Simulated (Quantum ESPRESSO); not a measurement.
## AlAs (111), zinc blende: biaxial strain and the free axis

A thin film takes the in-plane lattice of its substrate and is free along the normal. How do the free axis and the stress follow the misfit? The strained cell has c along the film normal; unstrained it is a = 4.0122 Å, b = 4.0122 Å, c = 9.8279 Å, α = 90.00°, β = 90.00°, γ = 120.00°, with 6 atoms.

Calculated with Quantum ESPRESSO 7.5, PBEsol, PseudoDojo 0.4.1 norm-conserving potentials, cutoff 1170 eV, Fermi–Dirac smearing 0.02 eV, k-mesh 8×8×3, no spin polarisation, no spin-orbit coupling.

Relaxed positions at 0 %:

```
atom       x       y       z
  As  0.0000  0.0000  0.7500
  As  0.3333  0.6667  0.0833
  As  0.6667  0.3333  0.4167
  Al  0.0000  0.0000  0.0000
  Al  0.3333  0.6667  0.3333
  Al  0.6667  0.3333  0.6667
```

```csv
ε∥ (%),a (Å),c (Å),ε⊥ (%),"σ (GPa, tension positive)"
−3,3.8919,9.9899,1.648,−5.24
−2,3.9320,9.9342,1.081,−3.39
0,4.0122,9.8279,0.000,−0.01
1,4.0523,9.7765,−0.523,1.53
2,4.0925,9.7264,−1.032,2.97
3,4.1326,9.6789,−1.517,4.30
```

**Question.** A film of this kind shows the reflection with d = c/9 at 2θ = 89.129° (Cu Kα1, λ = 1.5406 Å). What are its in-plane strain and stress?

Least squares with y = y0 + y1 ε + y2 ε² (ε in %) gives ε⊥ = −0.003 + (−0.5277) ε + (0.0075) ε² and σ = −0.01 + (1.590) ε + (−0.051) ε² GPa. The linear terms put the ratio of free to applied strain at −0.528 and the biaxial modulus at 159 GPa.

Bragg's law gives c = 9λ/(2 sin θ) = 9.8797 Å, so ε⊥ = 0.527 %. Solving the quadratic for the root near zero gives ε∥ = −0.99 % and σ = −1.63 GPa. The run was made at −1 % and its stress is −1.65 GPa.

The negative ε² term means that the crystal stiffens in compression and softens in tension.

The same fit over all rows at other levels or in other programs gives the strain ratio = −0.539 with PBEsol (Quantum ESPRESSO, GBRV).

Measured cost of this study's runs, whether or not they are used above (Quantum ESPRESSO's pw.x, PBEsol, AlAs), all on 8 MPI ranks of Arm Neoverse V1, shared host:

| run | atoms | k-mesh | cutoff | runs | wall time |
| --- | --- | --- | --- | --- | --- |
| cell relaxation | 2 | 8×8×8 | 1170.1 eV | 1 | 12 s |
| cell relaxation and bands at fixed density | 6 | 8×8×3 | 1170.1 eV | 7 | 2 to 5.2 min each |
| cell relaxation | 2 | 8×8×8 | 680.3 eV | 1 | 6.6 s |
| cell relaxation, bands at fixed density and linear response | 6 | 8×8×3 | 680.3 eV | 7 | 3 to 4.3 min each |

[Logs are printed without paths, hosts, clocks, repeated set-up lines and the standing remarks that a program may print on its own settings, such as how far it seeks lower states.]
